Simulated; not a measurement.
**Re(0001) / 4.5 Å / 2 layers Au(111) / 4.5 Å / Re(0001) under bias**

Does scattering inside the middle film matter for Re(0001) / 4.5 Å / 2 layers Au(111) / 4.5 Å / Re(0001)?

Method: plane-wave DFT, PBE, PAW files; density and current solved under bias between two reservoirs (Landauer), atoms on ideal sites; PAW set soft_1.

### Step 1. The structure

The cell holds 24 atoms: 22 Re and 2 Au. Cell: a = 2.761 Å, b = 2.761 Å, c = 70.151 Å, α = 90.0°, β = 90.0°, γ = 120.0°. It derives from Re and Au. Regions: left lead, 11 atoms (11 Re); right lead, 11 atoms (11 Re); film, 2 atoms (2 Au). Vacuum lies along c.

### Step 2. With a voltage probe of 25 meV

The density is solved on a 8×8 mesh with one point along the slab's normal, since vacuum closes the cell; the transmission takes a finer 16×16 mesh, because tunnelling weighs small parts of the zone. The current is taken at 300 K, and the energy step of 0.036 eV resolves that Fermi function; the density is filled with the wider smearing of 0.1 eV, which the coarser mesh needs. The outer part of each lead acts as a reservoir. The middle film gets a voltage probe: a level width of 0.025 eV and a Fermi level of its own, at which no net current enters it.

input.yaml

```yaml
crystal:
  lattice:
    - [2.7608, 0.0, 0.0]
    - [-1.3804, 2.3909229348, 0.0]
    - [0.0, 0.0, 70.1509817496]
  atoms:
    - { symbol: Re, position: [0.3333333333, 0.6666666667, 0.099784776] }
    - { symbol: Re, position: [0.6666666667, 0.3333333333, 0.1315605252] }
    - { symbol: Re, position: [0.3333333333, 0.6666666667, 0.1633362743] }
    - { symbol: Re, position: [0.6666666667, 0.3333333333, 0.1951120235] }
    - { symbol: Re, position: [0.3333333333, 0.6666666667, 0.2268877727] }
    - { symbol: Re, position: [0.6666666667, 0.3333333333, 0.2586635218] }
    - { symbol: Re, position: [0.3333333333, 0.6666666667, 0.290439271] }
    - { symbol: Re, position: [0.6666666667, 0.3333333333, 0.3222150202] }
    - { symbol: Re, position: [0.3333333333, 0.6666666667, 0.3539907693] }
    - { symbol: Re, position: [0.6666666667, 0.3333333333, 0.3857665185] }
    - { symbol: Re, position: [0.3333333333, 0.6666666667, 0.4175422677] }
    - { symbol: Au, position: [0.6666666667, 0.3333333333, 0.4816896237] }
    - { symbol: Au, position: [0.0, 0.0, 0.5183103763] }
    - { symbol: Re, position: [0.3333333333, 0.6666666667, 0.5824577323] }
    - { symbol: Re, position: [0.6666666667, 0.3333333333, 0.6142334815] }
    - { symbol: Re, position: [0.3333333333, 0.6666666667, 0.6460092307] }
    - { symbol: Re, position: [0.6666666667, 0.3333333333, 0.6777849798] }
    - { symbol: Re, position: [0.3333333333, 0.6666666667, 0.709560729] }
    - { symbol: Re, position: [0.6666666667, 0.3333333333, 0.7413364782] }
    - { symbol: Re, position: [0.3333333333, 0.6666666667, 0.7731122273] }
    - { symbol: Re, position: [0.6666666667, 0.3333333333, 0.8048879765] }
    - { symbol: Re, position: [0.3333333333, 0.6666666667, 0.8366637257] }
    - { symbol: Re, position: [0.6666666667, 0.3333333333, 0.8684394748] }
    - { symbol: Re, position: [0.3333333333, 0.6666666667, 0.900215224] }
kpoints:
  mp_grid: { grid: [8, 8, 1] }
hamiltonian:
  xc: pbe
  pseudopotentials: { kind: paw, paw: { folder: soft_1 } }
scf:
  occupations: { method: fermi_dirac, width: 0.1 }
  max_iter: 80
output:
  current_voltage:
    leads: [[4, 6], [17, 19]]
    bias: [0.5]
    kmesh: [16, 16]
    de: 0.036
    electrode_ends: [10, 13]
    voltage_probe: { sites: [11, 12], broadening: 0.025 }
  write_potential: true
  write_density: true
  volumetric_format: npy
```

Command:

```console
$ dft run input.yaml --threads 4 --pin off --max-ram 15360MiB --backend cpu --events-out ev --progress --plain --runs-dir out
```

Numbers of over 12 decimals in the logs are rounded to 6 here.

The program printed:

```text
Engine: dft, aarch64-unknown-linux-gnu
Pseudopotentials: kind: paw
Pseudopotential: Re, paw, valence charge 15, recommended cutoff 420 eV (normal), soft_1/Re.paw
Pseudopotential: Au, paw, valence charge 19, recommended cutoff 420 eV (normal), soft_1/Au.paw
Functional definition: PBE
  parameter kappa = 0.804
  parameter beta = 0.066725
  exchange = pbe_x(kappa = kappa, mu = beta*pi^2/3)
  correlation = pbe_c(beta = beta)
Crystal: 24 atoms, lattice volume = 463.057 Å³
Basis set: ecut = 420 eV, 9025 PW (Γ)
Bands: 221, of which v1, the nominal top of the filled ones, is band 184 counted from 1 (183 counted from 0)
Symmetry: 6 space group operations
Space group: P3m1 (ITA 156), of the structure as read, at distance tolerance 7.7e-5 Å
k-points: 10 of 64 (time reversal used)
Non-local potential: Re, projectors of the file, l = 0: 3, l = 1: 2, l = 2: 2, l = 3: 1
Non-local potential: Au, projectors of the file, l = 0: 3, l = 1: 2, l = 2: 2, l = 3: 1
PAW form: soft (Blöchl's): semilocal exchange-correlation on the pseudo side does not see the compensation charge
PAW one-centre angular grid: Re, 590 points (default); XC on 64 Gauss nodes
PAW one-centre angular grid: Au, 590 points (default); XC on 64 Gauss nodes
Initial wavefunctions: pseudopotential atomic-orbital guess
Functional: x = pbe(κ = 0.804, μ = 0.219515), c = pbe(β = 0.066725)
SCF iter   1: F=—  HF=-265438.654858 eV  |F-HF|=—  |Δ(HF+E_count)|=         —  Δρ=1.34e-1  dr2=5.71e3  ethr=3.10e-3  ⟨swp⟩=7.3  Hψ=8615  notcnv=0  defer=4
preconditioner: auto → LDOS  [metal: Δε(μ)=0.001 eV  Ē_g=5.640 eV  σ=0.100 eV  W_gap=0.00  n_scr=58 (ndim 8)  ℏωp=22.9 eV  f_vac=0.186  D(μ)=25.23/eV (n_scr^D=304)  β→1.0]
SCF iter   2: F=—  HF=-265424.821404 eV  |F-HF|=—  |Δ(HF+E_count)|=    1.38e1  Δρ=3.87e-2  dr2=1.02e2  ethr=3.10e-3  ⟨swp⟩=3.2  Hψ=5450  notcnv=0  defer=64
SCF iter   3: F=—  HF=-265423.597124 eV  |F-HF|=—  |Δ(HF+E_count)|=    1.22e0  Δρ=2.75e-2  dr2=1.88e1  ethr=3.10e-3  ⟨swp⟩=2.8  Hψ=5386  notcnv=0  defer=70
SCF iter   4: F=—  HF=-265422.391608 eV  |F-HF|=—  |Δ(HF+E_count)|=    1.21e0  Δρ=7.13e-3  dr2=8.06e0  ethr=3.10e-3  ⟨swp⟩=2.7  Hψ=4608  notcnv=0  defer=72
SCF iter   5: F=—  HF=-265422.188412 eV  |F-HF|=—  |Δ(HF+E_count)|=   2.03e-1  Δρ=4.88e-3  dr2=5.94e0  ethr=2.19e-3  ⟨swp⟩=2.1  Hψ=3323  notcnv=0  defer=72
SCF iter   6: F=—  HF=-265422.091854 eV  |F-HF|=—  |Δ(HF+E_count)|=   9.66e-2  Δρ=2.44e-3  dr2=9.86e-1  ethr=1.61e-3  ⟨swp⟩=1.8  Hψ=2475  notcnv=0  defer=74
SCF iter   7: F=—  HF=-265422.083797 eV  |F-HF|=—  |Δ(HF+E_count)|=   8.06e-3  Δρ=1.63e-3  dr2=1.33e0  ethr=2.68e-4  ⟨swp⟩=2.1  Hψ=3300  notcnv=0  defer=80
SCF iter   8: F=—  HF=-265422.075631 eV  |F-HF|=—  |Δ(HF+E_count)|=   8.17e-3  Δρ=1.43e-3  dr2=6.58e-1  ethr=2.68e-4  ⟨swp⟩=1.5  Hψ=2295  notcnv=0  defer=80
SCF iter   9: F=—  HF=-265422.069828 eV  |F-HF|=—  |Δ(HF+E_count)|=   5.80e-3  Δρ=6.92e-4  dr2=1.64e-1  ethr=1.79e-4  ⟨swp⟩=1.7  Hψ=2311  notcnv=0  defer=80
SCF iter  10: F=—  HF=-265422.067874 eV  |F-HF|=—  |Δ(HF+E_count)|=   1.95e-3  Δρ=5.57e-5  dr2=5.16e-4  ethr=4.46e-5  ⟨swp⟩=1.8  Hψ=2639  notcnv=0  defer=80
SCF iter  11: F=—  HF=-265422.067713 eV  |F-HF|=—  |Δ(HF+E_count)|=   1.62e-4  Δρ=2.58e-5  dr2=1.12e-5  ethr=1.40e-7  ⟨swp⟩=2.5  Hψ=3680  notcnv=0  defer=78
SCF iter  12: F=—  HF=-265422.068294 eV  |F-HF|=—  |Δ(HF+E_count)|=   5.81e-4  Δρ=6.57e-6  dr2=2.17e-6  ethr=3.04e-9  ⟨swp⟩=2.8  Hψ=4172  notcnv=0  defer=78
SCF iter  13: F=—  HF=-265422.068294 eV  |F-HF|=—  |Δ(HF+E_count)|=   1.07e-7  Δρ=3.35e-6  dr2=6.67e-7  ethr=5.89e-10  ⟨swp⟩=1.8  Hψ=2589  notcnv=0  defer=78
SCF iter  14: F=—  HF=-265422.068294 eV  |F-HF|=—  |Δ(HF+E_count)|=  5.82e-10  Δρ=1.81e-6  dr2=2.58e-7  ethr=1.81e-10  ⟨swp⟩=1.9  Hψ=2443  notcnv=0  defer=78
SCF iter  15: F=-265422.068294 eV  HF=-265422.068294 eV  |F-HF|=1.40e-9  |Δ(HF+E_count)|=  1.16e-10  Δρ=6.14e-7  dr2=3.71e-9  ethr=2.72e-11  ⟨swp⟩=8.9  Hψ=7824  notcnv=0
SCF 1 converged in 15 iterations: F = -265422.068294 eV  dr2 = 3.71e-9
  greatest PAW one-centre occupation: 1.000 electrons in one spin orbital (limit 2), on the Au atom at site 11 (counted from 0), in its partial waves of l = 0
bias +0 V, iteration  1: dr2 2.33e-1 eV, mean Fermi level 17.2426 eV
bias +0 V, iteration  2: dr2 2.18e-3 eV, mean Fermi level 17.2419 eV
bias +0 V, iteration  3: dr2 9.20e-4 eV, mean Fermi level 17.2427 eV
bias +0 V, iteration  4: dr2 4.06e-5 eV, mean Fermi level 17.2429 eV
bias +0 V, iteration  5: dr2 2.30e-6 eV, mean Fermi level 17.2431 eV
bias +0 V, iteration  6: dr2 1.81e-7 eV, mean Fermi level 17.2432 eV
bias +0 V, iteration  7: dr2 2.58e-8 eV, mean Fermi level 17.2433 eV
transmission: 147 of 1470 steps passed
transmission: 294 of 1470 steps passed
[...]
transmission: 1470 of 1470 steps passed
bias +0.5 V, iteration  1: dr2 6.92e2 eV, mean Fermi level 17.2543 eV
bias +0.5 V, iteration  2: dr2 1.05e2 eV, mean Fermi level 17.2403 eV
bias +0.5 V, iteration  3: dr2 7.78e-1 eV, mean Fermi level 17.2401 eV
bias +0.5 V, iteration  4: dr2 4.96e-3 eV, mean Fermi level 17.2395 eV
bias +0.5 V, iteration  5: dr2 3.29e-4 eV, mean Fermi level 17.2396 eV
bias +0.5 V, iteration  6: dr2 3.14e-5 eV, mean Fermi level 17.2395 eV
bias +0.5 V, iteration  7: dr2 4.91e-6 eV, mean Fermi level 17.2395 eV
bias +0.5 V, iteration  8: dr2 1.23e-7 eV, mean Fermi level 17.2396 eV
bias +0.5 V, iteration  9: dr2 3.33e-8 eV, mean Fermi level 17.2396 eV
transmission: 147 of 1470 steps passed
transmission: 294 of 1470 steps passed
[...]
transmission: 1470 of 1470 steps passed
bias +0.5 V, iteration  1: dr2 3.41e-1 eV, mean Fermi level 17.2432 eV
bias +0.5 V, iteration  2: dr2 5.73e-3 eV, mean Fermi level 17.2457 eV
bias +0.5 V, iteration  3: dr2 2.50e-4 eV, mean Fermi level 17.2461 eV
bias +0.5 V, iteration  4: dr2 1.45e-5 eV, mean Fermi level 17.2462 eV
bias +0.5 V, iteration  5: dr2 1.87e-6 eV, mean Fermi level 17.2463 eV
bias +0.5 V, iteration  6: dr2 1.34e-7 eV, mean Fermi level 17.2462 eV
bias +0.5 V, iteration  7: dr2 2.81e-8 eV, mean Fermi level 17.2462 eV
transmission: 147 of 1470 steps passed
transmission: 294 of 1470 steps passed
[...]
transmission: 1470 of 1470 steps passed
bias +0.5 V, iteration  1: dr2 1.12e-1 eV, mean Fermi level 17.2442 eV
bias +0.5 V, iteration  2: dr2 3.96e-3 eV, mean Fermi level 17.2426 eV
bias +0.5 V, iteration  3: dr2 8.30e-5 eV, mean Fermi level 17.2422 eV
bias +0.5 V, iteration  4: dr2 4.82e-6 eV, mean Fermi level 17.2422 eV
bias +0.5 V, iteration  5: dr2 7.29e-7 eV, mean Fermi level 17.2421 eV
bias +0.5 V, iteration  6: dr2 6.13e-8 eV, mean Fermi level 17.2422 eV
transmission: 147 of 1470 steps passed
transmission: 294 of 1470 steps passed
[...]
transmission: 1470 of 1470 steps passed
WARN: The output density's exchange-correlation potential varies sharply where the density is thin. Do not read a vacuum level from v_tot or v_xc, or from such a field of the output density. On a cell that repeats whose density bears no net charge and no dipole along the vacuum's axis use v_es (v_loc + v_h of the components); under efield.dipole_correction with no amplitude use v_es + v_field, which holds any externa [...]
SCF converged after 15 iterations
Free energy (F): -265422.068294 eV
Harris-Foulkes:  -265422.068294 eV  (|F-HF|=1.40e-9)
Internal energy: -265421.357723 eV  (E = F + TS)
E sigma→0 (E₀):  -265421.713008 eV
Entropy (-TS):   -0.710571 eV (-29.607 meV/atom)
Fermi energy:    17.236008 eV
--- Per-component energies (eV) ---
  E_band       = -4329.794034
  E_kinetic    = 12647.613572
  E_local      = -494612.831693  (includes V_loc(G=0)·N_el)
  E_nonlocal   = 1962.257323
  E_hartree    = 243347.475202
  E_xc         = -8267.354281
  E_vxc        = -6894.816609  (∫ρ·V_xc dr)
  E_paw        = -210964.586647  (= ΣΔE_a)
  E_vpaw       = -4126.963407  (= ΣTr[D̂ρ^β])
  E_aug_tail   = 0.004271  (compensation charges beyond the density's cutoff)
  E_ewald      = 190466.064531
  E_smearing   = -0.710571  (= −TS)
  E_closure    = 0.000000  (closes the sum)
  Σ components = -265422.068294   (vs F -265422.068294, Δ=0.00e0)
--- Band table (eV; the first three rows and the last of 10) ---
  k-point 0: bands = [... 180 lower, 16.1640, 16.1640, 16.1921, 16.3081, 16.3081, 16.3081, 16.3081, 16.3596, ... 33 higher]
  k-point 1: bands = [... 180 lower, 16.3005, 16.3005, 16.3177, 16.3459, 16.4526, 16.4578, 16.4578, 16.4709, ... 33 higher]
  k-point 2: bands = [... 180 lower, 16.5890, 16.5890, 16.8421, 16.8421, 17.1203, 17.1203, 17.4165, 17.4165, ... 33 higher]
  k-point 9: bands = [... 180 lower, 17.1859, 17.1859, 17.3896, 17.3896, 17.7691, 17.7692, 18.3622, 18.3623, ... 33 higher]
--- Current–voltage curve ---
  leads      : [4, 6] from 7.00 to 29.29 and [17, 19] from 40.86 to 63.15 Å, reservoirs outside 21.19 and 48.97
  electrodes : end at 29.29 and 40.86 Å
  density    : 327 bands, filled at a thermal energy of 1.000e-1 eV; current at 300 K
  bias (V)   current (A)   every other point   every other energy   edges, levels   drop (V)   electrons moved   misfit (meV)   iterations
        +0      0.0000e0            0.0000e0             0.0000e0        0.0000e0     +0.000            0.00e0           99.9   7
      +0.5     9.1529e-7           8.0908e-7            9.0277e-7       4.0900e-8     +0.481           3.74e-3          103.5   22
  At 0 V the conductance is 3.8322e-6 S, 5.8057e13 S/m².
```

Wall time 15 min (4 threads of Arm Neoverse V1, shared host); peak memory 3.7 GiB; 43 min of CPU time.

Reading the cycles: dr2 is the Hartree energy of the density residual (eV), the measure of convergence; HF is the Harris–Foulkes estimate of the energy, which meets the free energy F at convergence.

This step gave:

```yaml
free_energy: -265422.0683 eV
energy_at_zero_smearing: -265421.7130 eV
fermi_energy: 17.24 eV
conductance_at_0_v: 5.81e13 S/m²
conductance_at_0_v_per_cell: 0.04946 G₀
current_at_0p5_v: 9.15e-7 A
voltage_drop_at_0p5_v: 0.4812 V
cell_area: 6.601 Å²
i_v_at_the_lowest_positive_bias_per_cell: 0.02363 G₀
```

Cell area 6.601 Å². The current through one cell, I by bias:

```csv
bias (V),"current through one cell, I (μA)"
0.000,0
0.500,0.915
```

Curves for up to five of the biases; the window between the two Fermi levels is ±V/2. Transmission per spin, zone mean against energy, zero at the mean Fermi level; read off at these points:

```csv
energy (eV),0 V,0.5 V
-0.540,-,0.0570
-0.504,-,0.0434
-0.468,-,0.0328
-0.432,-,0.0322
-0.396,-,0.0294
-0.360,-,0.00950
-0.324,-,0.00956
-0.288,0.0956,0.0114
-0.252,0.0858,0.0298
-0.216,0.0575,0.0442
-0.180,0.0442,0.0298
-0.144,0.0380,0.0164
-0.108,0.0238,0.0127
-0.072,0.0382,0.0111
-0.036,0.0527,0.00946
0.000,0.0541,0.0142
0.036,0.0520,0.0236
0.072,0.0294,0.0244
0.108,0.0122,0.0111
0.144,0.0130,0.0111
0.180,0.0139,0.0161
0.216,0.0145,0.0323
0.252,0.0242,0.00933
0.288,0.0362,0.0127
0.324,-,0.0103
0.360,-,0.00902
0.396,-,0.00790
0.432,-,0.00714
0.468,-,0.00813
0.504,-,0.0175
0.540,-,0.0177
```

The open channels of the leads at 0 V, zone mean by energy, zero at the Fermi level:

```csv
energy (eV),channels left,channels right
-0.288,1.40,1.40
-0.252,1.38,1.38
-0.216,1.45,1.45
-0.180,1.42,1.42
-0.144,1.45,1.45
-0.108,1.33,1.33
-0.072,1.26,1.26
-0.036,1.26,1.26
0.000,1.23,1.23
0.036,1.28,1.28
0.072,1.30,1.30
0.108,1.21,1.21
0.144,1.21,1.21
0.180,1.21,1.21
0.216,1.22,1.22
0.252,1.31,1.31
0.288,1.29,1.29
```

Hartree potential energy less that at 0 V, planar mean, 0.5 V against z:

```csv
z (Å),"Hartree potential energy less that at 0 V, planar mean, 0.5 V (eV)"
0.0,-0.00207
2.5,0.120
5.0,0.233
7.5,0.249
10.0,0.249
12.5,0.248
15.0,0.247
17.5,0.243
20.0,0.243
22.5,0.234
25.0,0.236
27.5,0.233
30.0,0.225
32.5,0.0373
35.0,0.0179
37.5,0.00134
40.0,-0.229
42.5,-0.229
45.0,-0.242
47.5,-0.240
50.0,-0.248
52.5,-0.246
55.0,-0.249
57.5,-0.251
60.0,-0.251
62.5,-0.251
65.0,-0.239
67.5,-0.131
70.0,-0.00944
```

The biased cycles converged, and the potential of a lead differs from one period to the next by at most 103 meV, more than the few hundredths of an eV wanted.

By hand: at 0.5 V the transmission averages 0.0197 per spin between −V/2 and V/2, so I ≈ G0 T V = 7.748×10⁻⁵ S × 0.0197 × 0.5 V = 7.6e-7 A, against 9.2e-7 A from the program's sum. The listed transmission is the coherent part alone; the rest of the current passes by way of the voltage probe.

(Part 1 of 2 ends here.)

[Logs are printed without paths, hosts, clocks, repeated set-up lines and the standing remarks that a program may print on its own settings, such as how far it seeks lower states.]

[Hosts, paths, dates, database ids (printed as entryN), source tags and the programs' standing remarks are cut or masked in the printed files.]
